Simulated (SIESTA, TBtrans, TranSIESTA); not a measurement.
# Green-function transport: 3 layers of NaF(001) between Nb(100) leads (relaxed at zero bias, lead layers held), part 3 of 4

A study of how the conductance of 3 layers of NaF(001) between Nb(100) leads (relaxed at zero bias, lead layers held) changes with the level of theory. The current runs along the third cell vector; the first and last atoms are layers of the leads.

SIESTA 5.4.2, TranSIESTA 5.4.2 and TBtrans 5.4.2; PBE, numerical atomic orbitals (DZP), PseudoDojo norm-conserving files converted to PSML; other levels are named step by step (the session's first sound run).

So far. Step 4 (Self-consistent junction, 0 V): The cycle met its tolerances with 115 electrons missing, so this case is not a sound solution and its transmission is not used. The charge balance is the check that shows it. Step 5 (The junction at zero bias, case periodic cell): Counted from each run's Fermi level, the end layer's on-site energies lie 0.011 eV from those of the bulk electrode, a small step on average.

## (6) Transmission at zero bias

This step: PBE, numerical atomic orbitals (DZP), PseudoDojo norm-conserving files converted to PSML; Hamiltonian of the periodic cell between leads' self-energies (TBtrans 5.4.2).

T(E) comes from the Green function of the saved Hamiltonian with both leads attached, energy by energy.

Input file TBT.fdf:

```
TS.Voltage 0 eV
TBT.HS DEV.TSHS
%block TBT.k
  16 0 0 0.0
  0 16 0 0.0
  0 0 1 0.0
%endblock TBT.k
%block TBT.Contour.line
  from -0.62 eV to 0.62 eV
  delta 0.04 eV
  method mid-rule
%endblock TBT.Contour.line
TBT.T.Bulk true
TBT.DOS.Gf true
TBT.T.Eig 0
TBT.Elecs.Eta 0.0001 eV
%include DEV.fdf
```

Started as:

```bash
> OMP_NUM_THREADS=1 mpirun -n 4 tbtrans TBT.fdf > periodic.tbt0.out
```

Log:

```text
[set-up: chosen lines alone; mixer, timer, moment and ruler lines and repeats of a warning are left out throughout]
                           *  WELCOME TO TBtrans  *
reinit: Reading from file TBT.fdf
reinit: System Label: DEV
tbt: Number of transport k-points = 130
tbt: Electronic temperature (reference)             =  300.0000 K
tbt: No applied bias
tbt:           >> Electrodes <<
tbt: >> Left
tbt:   Chemical shift                               =    0.000000 eV
tbt:   Electronic temperature                       =  300.000000 K
tbt:   Electrode self-energy imaginary Eta          =  0.1000E-03 eV
tbt: >> Right
tbt:   Chemical shift                               =    0.000000 eV
tbt:   Electronic temperature                       =  300.000000 K
tbt:   Electrode self-energy imaginary Eta          =  0.1000E-03 eV
ts:              >> TBtrans contour <<
 Left principal cell is perfect!
 Right principal cell is perfect!
Region (11): [A]-device
  [ 5 -- 15 ]
  [ 1 -- 4 ]
  [ 16 -- 19 ]
  [ 12 -- 15 ]
Region (3): [TRI] device region
tbt: [memory] sum of electrode and sparse: 8.708 MB
tbt: Estimated file size of DEV.TBT.nc: 4.867 MB
[...]
Currents (ensure entire Fermi function window):
Left -> Right, V [V] / I [A]:  0.00000     V /  0.00000     A
Left -> Right, V [V] / P [W]:  0.00000     V /  0.00000     W
```

Run time: 54 s. Hardware: 4 MPI ranks of Arm Neoverse V2, shared host; peak memory 0.19 GiB.

This step gave:

```yaml
transmission_at_the_fermi_level: 0.002009
open_channels_of_the_lead: 2.680
conductance: 0.001794 G₀
conductance_per_area: 1.26e12 S/m²
```

One spin. Table of transmission by energy, zero at the Fermi level:

energy (eV), transmission and a bar:
```
   -0.600     0.0004 
   -0.560     0.0011 #
   -0.520     0.0003 
   -0.480     0.0006 
   -0.440     0.0039 ####
   -0.400     0.0031 ###
   -0.360     0.0005 
   -0.320     0.0007 
   -0.280     0.0009 #
   -0.240     0.0014 #
   -0.200     0.0046 #####
   -0.160     0.0011 #
   -0.120     0.0009 #
   -0.080     0.0011 #
   -0.040     0.0017 #
    0.000     0.0020 ##
    0.040     0.0019 ##
    0.080     0.0017 #
    0.120     0.0018 ##
    0.160     0.0048 #####
    0.200     0.0049 #####
    0.240     0.0075 ########
    0.280     0.0141 ###############
    0.320     0.0151 ################
    0.360     0.0279 ##############################
    0.400     0.0190 ####################
    0.440     0.0088 #########
    0.480     0.0212 #######################
    0.520     0.0242 ##########################
    0.560     0.0271 #############################
    0.600     0.0280 ##############################
```

At the mean Fermi level; k in fractions of b1, b2. Transmission by k, the first 40 of 130 rows:

```tsv
k1	k2	weight	t
-0.4375	0	0.007812	2.55e-5
-0.375	0	0.007812	7.89e-5
-0.3125	0	0.007812	4.59e-4
-0.25	0	0.007812	3.16e-4
-0.1875	0	0.007812	0.004484
-0.125	0	0.007812	0.1025
-0.0625	0	0.007812	4.67e-4
0	0	0.003906	5.60e-12
0.5	0	0.003906	3.02e-5
-0.4375	0.0625	0.007812	9.91e-5
-0.375	0.0625	0.007812	8.65e-5
-0.3125	0.0625	0.007812	2.27e-4
-0.25	0.0625	0.007812	6.55e-5
-0.1875	0.0625	0.007812	7.08e-4
-0.125	0.0625	0.007812	0.007006
-0.0625	0.0625	0.007812	3.25e-5
0	0.0625	0.007812	4.67e-4
0.0625	0.0625	0.007812	3.25e-5
0.125	0.0625	0.007812	0.007006
0.1875	0.0625	0.007812	7.08e-4
0.25	0.0625	0.007812	6.55e-5
0.3125	0.0625	0.007812	2.27e-4
0.375	0.0625	0.007812	8.65e-5
0.4375	0.0625	0.007812	9.91e-5
0.5	0.0625	0.007812	1.42e-4
-0.4375	0.125	0.007812	1.08e-4
-0.375	0.125	0.007812	2.70e-4
-0.3125	0.125	0.007812	8.80e-5
-0.25	0.125	0.007812	6.37e-6
-0.1875	0.125	0.007812	5.10e-6
-0.125	0.125	0.007812	0.001792
-0.0625	0.125	0.007812	0.007006
0	0.125	0.007812	0.1025
0.0625	0.125	0.007812	0.007006
0.125	0.125	0.007812	0.001792
0.1875	0.125	0.007812	5.10e-6
0.25	0.125	0.007812	6.37e-6
0.3125	0.125	0.007812	8.80e-5
0.375	0.125	0.007812	2.70e-4
0.4375	0.125	0.007812	1.08e-4
```

Mulliken DOS an atom, one spin over height of the atomic layer and energy from the Fermi level.

Ten even steps from '_' (0.00 states/eV) to '@' (4.12 states/eV), each cell a mean:
```
--..______..__..
--..______::__..
====______::__::
--::______::__::
**--______--....
##==______==..::
%%++______==::==
##::______--..::
**..______--..::
**..______..__::
%%--______..__::
**..______....::
**..______....::
##..______....::
%%..______....--
##..______....--
##..______....==
%%::______....--
@@::______....--
%%::______....--
@@::______....--
@@::______....--
```
Columns: height of the atomic layer (Å) from 7.50 to 22.0 (not evenly spaced); rows upwards: energy from the Fermi level (eV) from -0.6 to 0.6.

One spin. Open channels of the lead against energy, zero at the Fermi level:

```tsv
energy (eV)	open channels of the lead
-0.600	1.95
-0.560	2.01
-0.520	2.08
-0.480	2.35
-0.440	2.35
-0.400	2.67
-0.360	2.73
-0.320	2.82
-0.280	3.13
-0.240	3.35
-0.200	3.21
-0.160	3.24
-0.120	3.00
-0.080	3.01
-0.040	2.98
0.000	2.68
0.040	2.67
0.080	2.51
0.120	2.45
0.160	2.29
0.200	2.26
0.240	2.09
0.280	2.04
0.320	1.89
0.360	1.74
0.400	1.73
0.440	1.69
0.480	1.63
0.520	1.60
0.560	1.44
0.600	1.44
```

One spin; device region. The density of states, device by energy, zero at the Fermi level; read off at these points:

```tsv
energy (eV)	density of states, device (states/eV)
-0.600	7.61
-0.560	6.88
-0.520	8.20
-0.480	7.01
-0.440	6.94
-0.400	8.63
-0.360	6.30
-0.320	7.00
-0.240	6.45
-0.200	6.63
-0.160	6.38
-0.080	5.71
-0.040	5.53
0.000	5.34
0.040	7.69
0.080	5.26
0.160	7.62
0.200	6.67
0.240	11.1
0.320	7.64
0.360	7.67
0.440	4.40
0.480	6.61
0.560	3.40
0.600	3.27
```

The conductance is 0.00179 G0. That is a thermal mean; T at the Fermi level itself gives 0.00201 G0, and T(E) is not smooth near it. The layers next to the electrodes carry up to 2.7 times the density of states of their neighbours, as a mean over the energy window, which a clean join to the bulk electrodes would not give, so these densities of states aren't the junction's own. In two junctions of this kind that were run again with their own Hamiltonian in the electrode layers, the excess vanished and the conductance moved by 4 and 5 % (one of them with a smaller broadening too); single k-points can move more. By hand: With G0 = 2e²/h = 77.48 µS, G = 0.00179 × 77.48 µS = 0.139 µS, a resistance of 7.19 MΩ a cell. Per area that is a resistance of 0.793 Ω µm². The largest transmission lies at k = (-0.12, 0.00), 0.10.

## (7) Self-consistent junction, 0 V, case basis SZP, periodic cell

This step: PBE, numerical atomic orbitals (SZP), PseudoDojo norm-conserving files converted to PSML; periodic run of the junction (SIESTA 5.4.2).

Changed here: basis SZP, periodic cell. A smaller basis is cheaper as a rule and a larger one more complete; the conductance shows what that is worth. The electrode was run again at this level first.

Input file DEV.fdf:

```
SystemLabel DEV
NumberOfAtoms 19
NumberOfSpecies 3
%block ChemicalSpeciesLabel
  1 41 Nb
  2 9 F
  3 11 Na
%endblock ChemicalSpeciesLabel
LatticeConstant 1.0 Ang
%block LatticeVectors
  3.320000 0.000000 0.000000
  0.000000 3.320000 0.000000
  0.000000 0.000000 29.520000
%endblock LatticeVectors
AtomicCoordinatesFormat Ang
%block AtomicCoordinatesAndAtomicSpecies
  0.000000 0.000000 0.830000 1
  1.660000 1.660000 2.490000 1
  0.000000 0.000000 4.150000 1
  1.660000 1.660000 5.810000 1
  0.000000 -0.000000 7.500204 1
  1.660000 1.660000 8.970407 1
  1.660000 1.660000 11.501320 2
  -0.000000 -0.000000 11.481174 3
  -0.000000 0.000000 13.934065 2
  1.660000 1.660000 13.936360 3
  1.660000 1.660000 16.348348 2
  -0.000000 -0.000000 16.356883 3
  1.660000 1.660000 18.846369 1
  0.000000 0.000000 20.320312 1
  1.660000 1.660000 22.000549 1
  0.000000 0.000000 23.710000 1
  1.660000 1.660000 25.370000 1
  0.000000 0.000000 27.030000 1
  1.660000 1.660000 28.690000 1
%endblock AtomicCoordinatesAndAtomicSpecies
XC.Functional GGA
XC.Authors PBE
PAO.BasisSize SZP
PAO.EnergyShift 0.01 Ry
PAO.SplitNorm 0.15
Mesh.Cutoff 300 Ry
ElectronicTemperature 300 K
Spin non-polarized
MaxSCFIterations 200
SCF.MustConverge true
SCF.DM.Tolerance 0.0001
SCF.H.Tolerance 0.001 eV
SCF.Mixer.Method Pulay
SCF.Mixer.Weight 0.05
SCF.Mixer.History 10
WriteMullikenPop 1
%block kgrid.MonkhorstPack
  8 0 0 0.0
  0 8 0 0.0
  0 0 2 0.0
%endblock kgrid.MonkhorstPack
%block TS.Elecs
  Left
  Right
%endblock TS.Elecs
%block TS.Elec.Left
  HS ELEC.TSHS
  DM-init bulk
  chemical-potential Left
  semi-inf-direction -A3
  electrode-position 1
  bulk true
  Eta 0.0001 eV
  Out-of-core true
  tbt.Out-of-core false
%endblock TS.Elec.Left
%block TS.Elec.Right
  HS ELEC.TSHS
  DM-init bulk
  chemical-potential Right
  semi-inf-direction +A3
  electrode-position end -1
  bulk true
  Eta 0.0001 eV
  Out-of-core true
  tbt.Out-of-core false
%endblock TS.Elec.Right
%block TS.ChemPots
  Left
  Right
%endblock TS.ChemPots
%block TS.ChemPot.Left
  mu V/2
  contour.eq
    begin
      C-Left
      T-Left
    end
%endblock TS.ChemPot.Left
%block TS.Contour.C-Left
  part circle
  from -80.0 eV + V/2 to -10 kT + V/2
  points 40
  method g-legendre
%endblock TS.Contour.C-Left
%block TS.Contour.T-Left
  part tail
  from prev to inf
  points 10
  method g-fermi
%endblock TS.Contour.T-Left
%block TS.ChemPot.Right
  mu -V/2
  contour.eq
    begin
      C-Right
      T-Right
    end
%endblock TS.ChemPot.Right
%block TS.Contour.C-Right
  part circle
  from -80.0 eV - V/2 to -10 kT - V/2
  points 40
  method g-legendre
%endblock TS.Contour.C-Right
%block TS.Contour.T-Right
  part tail
  from prev to inf
  points 10
  method g-fermi
%endblock TS.Contour.T-Right
TS.Elecs.Neglect.Principal true
TS.Contours.Eq.Pole 2.5 eV
%block TS.Contours.nEq
  neq
%endblock TS.Contours.nEq
%block TS.Contour.nEq.neq
  part line
  from -|V|/2 - 5 kT to |V|/2 + 5 kT
  delta 0.02 eV
  method mid-rule
%endblock TS.Contour.nEq.neq
Diag.ParallelOverK true
SaveElectrostaticPotential true
DM.UseSaveDM true
SolutionMethod diagon
TS.HS.Save true
```

Started as:

```bash
> OMP_NUM_THREADS=1 mpirun -n 4 siesta DEV.fdf > szp.scf0.out
```

Log:

```text
[...]
initatomlists: Number of atoms, orbitals, and projectors:     19   220   297
siesta: k-grid: Number of k-points = 77
Attempting to read DM from file... Failed...
InitMesh: MESH = 36 x 36 x 320 = 414720
[...]
iscf     Eharris(eV)        E_KS(eV)     FreeEng(eV)     dDmax    Ef(eV) dHmax(eV)
[...]
scf:   26   -27768.609970   -27768.609964   -27768.652894  0.000073 -3.861204  0.003427
   scf:   27   -27768.609982   -27768.609973   -27768.652894  0.000040 -3.861106  0.001636
   scf:   28   -27768.609976   -27768.609974   -27768.652894  0.000026 -3.861081  0.001184
   scf:   29   -27768.609975   -27768.609974   -27768.652895  0.000067 -3.861084  0.000575
[...]
SCF Convergence by DM+H criterion
max |DM_out - DM_in|         :     0.0000668049
max |H_out - H_in|      (eV) :     0.0005751790
SCF cycle converged after 29 iterations
siesta:         Total =  -27768.609974
siesta:         Fermi =      -3.861084
Job completed
```

Wall time 59 s (4 MPI ranks); peak memory 1 GiB.

Counted from each run's Fermi level, the end layer's on-site energies lie 0.011 eV from those of the bulk electrode, a small step on average.

## (8) Transmission at zero bias

This step: PBE, numerical atomic orbitals (SZP), PseudoDojo norm-conserving files converted to PSML; Hamiltonian of the periodic cell between leads' self-energies (TBtrans 5.4.2).

TBT.fdf is that of step 6.

Started as:

```bash
> OMP_NUM_THREADS=1 mpirun -n 4 tbtrans TBT.fdf > szp.tbt0.out
```

Log:

```text
[set-up: chosen lines alone; mixer, timer, moment and ruler lines and repeats of a warning are left out throughout]
                           *  WELCOME TO TBtrans  *
reinit: Reading from file TBT.fdf
reinit: System Label: DEV
tbt: Number of transport k-points = 130
tbt: Electronic temperature (reference)             =  300.0000 K
tbt: No applied bias
tbt:           >> Electrodes <<
tbt: >> Left
tbt:   Chemical shift                               =    0.000000 eV
tbt:   Electronic temperature                       =  300.000000 K
[...]
tbt:   Chemical shift                               =    0.000000 eV
tbt:   Electronic temperature                       =  300.000000 K
tbt:   Electrode self-energy imaginary Eta          =  0.1000E-03 eV
ts:              >> TBtrans contour <<
 Left principal cell is perfect!
 Right principal cell is perfect!
Region (11): [A]-device
  [ 5 -- 15 ]
  [ 1 -- 4 ]
  [ 16 -- 19 ]
  [ 12 -- 15 ]
Region (3): [TRI] device region
tbt: [memory] sum of electrode and sparse: 4.822 MB
tbt: Estimated file size of DEV.TBT.nc: 3.437 MB
[...]
Currents (ensure entire Fermi function window):
Left -> Right, V [V] / I [A]:  0.00000     V /  0.00000     A
Left -> Right, V [V] / P [W]:  0.00000     V /  0.00000     W
```

The job ended after 20 s (4 MPI ranks; peak memory 0.19 GiB).

One spin. Table of transmission by energy, zero at the Fermi level:

energy (eV), transmission and a bar:
```
   -0.600     0.0004 
   -0.560     0.0004 
   -0.520     0.0086 ########
   -0.480     0.0003 
   -0.440     0.0009 #
   -0.400     0.0135 #############
   -0.360     0.0006 
   -0.320     0.0008 
   -0.240     0.0024 ##
   -0.200     0.0070 #######
   -0.160     0.0032 ###
   -0.080     0.0013 #
   -0.040     0.0019 ##
    0.000     0.0027 ##
    0.040     0.0025 ##
    0.080     0.0020 ##
    0.160     0.0080 ########
    0.200     0.0072 #######
    0.240     0.0141 ##############
    0.320     0.0303 ##############################
    0.360     0.0304 ##############################
    0.440     0.0115 ###########
    0.480     0.0191 ###################
    0.560     0.0254 #########################
    0.600     0.0267 ##########################
```

The conductance is 0.00233 G0, 30 % over that of the case periodic cell. That is a thermal mean; T at the Fermi level itself gives 0.00274 G0, and T(E) is not smooth near it. The layers next to the electrodes carry up to 3.1 times the density of states of their neighbours, as a mean over the energy window, which a clean join to the bulk electrodes would not give, so these densities of states aren't the junction's own. In two junctions of this kind that were run again with their own Hamiltonian in the electrode layers, the excess vanished and the conductance moved by 4 and 5 % (one of them with a smaller broadening too); single k-points can move more. Per area that is a resistance of 0.611 Ω µm².

## (9) The junction at zero bias, case functional LDA, periodic cell

This step: LDA, numerical atomic orbitals (DZP), PseudoDojo norm-conserving files converted to PSML; periodic run of the junction (SIESTA 5.4.2).

Changed here: functional LDA, periodic cell. The functional moves the levels of the channel against the Fermi level. The electrode was run again at this level first.

DEV.fdf: that of step 7 with these lines changed.

```diff
@@ -36,5 +36,5 @@
 %endblock AtomicCoordinatesAndAtomicSpecies
-XC.Functional GGA
-XC.Authors PBE
-PAO.BasisSize SZP
+XC.Functional LDA
+XC.Authors PW92
+PAO.BasisSize DZP
 PAO.EnergyShift 0.01 Ry
```

Started as:

```bash
> OMP_NUM_THREADS=1 mpirun -n 4 siesta DEV.fdf > lda.scf0.out
```

Log:

```text
[...]
initatomlists: Number of atoms, orbitals, and projectors:     19   313   297
siesta: k-grid: Number of k-points = 77
Attempting to read DM from file... Failed...
InitMesh: MESH = 36 x 36 x 320 = 414720
[...]
iscf     Eharris(eV)        E_KS(eV)     FreeEng(eV)     dDmax    Ef(eV) dHmax(eV)
[...]
scf:   27   -27778.077603   -27778.077603   -27778.123035  0.000048 -4.179181  0.002677
   scf:   28   -27778.077600   -27778.077602   -27778.123036  0.000071 -4.179246  0.001922
   scf:   29   -27778.077600   -27778.077601   -27778.123036  0.000071 -4.179298  0.001085
   scf:   30   -27778.077601   -27778.077601   -27778.123036  0.000038 -4.179307  0.000862
[...]
SCF Convergence by DM+H criterion
max |DM_out - DM_in|         :     0.0000376350
max |H_out - H_in|      (eV) :     0.0008618100
SCF cycle converged after 30 iterations
siesta:         Total =  -27778.077601
siesta:         Fermi =      -4.179307
Job completed
```

The job ended after 1.9 min (4 MPI ranks; peak memory 1.2 GiB).

Counted from each run's Fermi level, the end layer's on-site energies lie 0.016 eV from those of the bulk electrode, a small step on average. The largest force on an atom between the electrode layers is 0.43 eV/Å.

## (10) Transmission at zero bias

This step: LDA, numerical atomic orbitals (DZP), PseudoDojo norm-conserving files converted to PSML; Hamiltonian of the periodic cell between leads' self-energies (TBtrans 5.4.2).

TBT.fdf is that of step 8.

Started as:

```bash
> OMP_NUM_THREADS=1 mpirun -n 4 tbtrans TBT.fdf > lda.tbt0.out
```

Log:

```text
[set-up: chosen lines alone; mixer, timer, moment and ruler lines and repeats of a warning are left out throughout]
                           *  WELCOME TO TBtrans  *
reinit: Reading from file TBT.fdf
reinit: System Label: DEV
tbt: Number of transport k-points = 130
tbt: Electronic temperature (reference)             =  300.0000 K
tbt: No applied bias
tbt:           >> Electrodes <<
tbt: >> Left
tbt:   Chemical shift                               =    0.000000 eV
tbt:   Electronic temperature                       =  300.000000 K
[...]
tbt:   Chemical shift                               =    0.000000 eV
tbt:   Electronic temperature                       =  300.000000 K
tbt:   Electrode self-energy imaginary Eta          =  0.1000E-03 eV
ts:              >> TBtrans contour <<
 Left principal cell is perfect!
 Right principal cell is perfect!
Region (11): [A]-device
  [ 5 -- 15 ]
  [ 1 -- 4 ]
  [ 16 -- 19 ]
  [ 12 -- 15 ]
Region (3): [TRI] device region
tbt: [memory] sum of electrode and sparse: 8.706 MB
tbt: Estimated file size of DEV.TBT.nc: 4.867 MB
[...]
Currents (ensure entire Fermi function window):
Left -> Right, V [V] / I [A]:  0.00000     V /  0.00000     A
Left -> Right, V [V] / P [W]:  0.00000     V /  0.00000     W
```

Elapsed: 55 s, on 4 MPI ranks; peak memory 0.21 GiB.

One spin. The transmission by energy, zero at the Fermi level:

```tsv
energy (eV)	transmission
-0.600	5.8e-4
-0.560	0.00322
-0.480	0.00112
-0.440	0.0114
-0.360	9.5e-4
-0.320	0.00123
-0.240	0.00339
-0.200	0.0102
-0.160	0.00213
-0.080	0.00373
-0.040	0.00531
0.000	0.00578
0.040	0.00771
0.080	0.0101
0.160	0.0181
0.200	0.0236
0.240	0.0231
0.320	0.0590
0.360	0.0318
0.440	0.0306
0.480	0.0455
0.560	0.0485
0.600	0.0503
```

The conductance is 0.00629 G0, 3.5 times that of the case periodic cell. The layers next to the electrodes carry up to 2.6 times the density of states of their neighbours, as a mean over the energy window, which a clean join to the bulk electrodes would not give, so these densities of states aren't the junction's own. In two junctions of this kind that were run again with their own Hamiltonian in the electrode layers, the excess vanished and the conductance moved by 4 and 5 % (one of them with a smaller broadening too); single k-points can move more. Per area that is a resistance of 0.226 Ω µm².

(Part 3 of 4 ends here.)

[Logs are printed without paths, hosts, clocks, repeated set-up lines and the standing remarks that a program may print on its own settings, such as how far it seeks lower states.]

[Hosts, paths, dates, database ids (printed as entryN), source tags and the programs' standing remarks are cut or masked in the printed files.]

[The hand estimate by Mott's formula is printed only where it lies within 25 % of the full integral.]
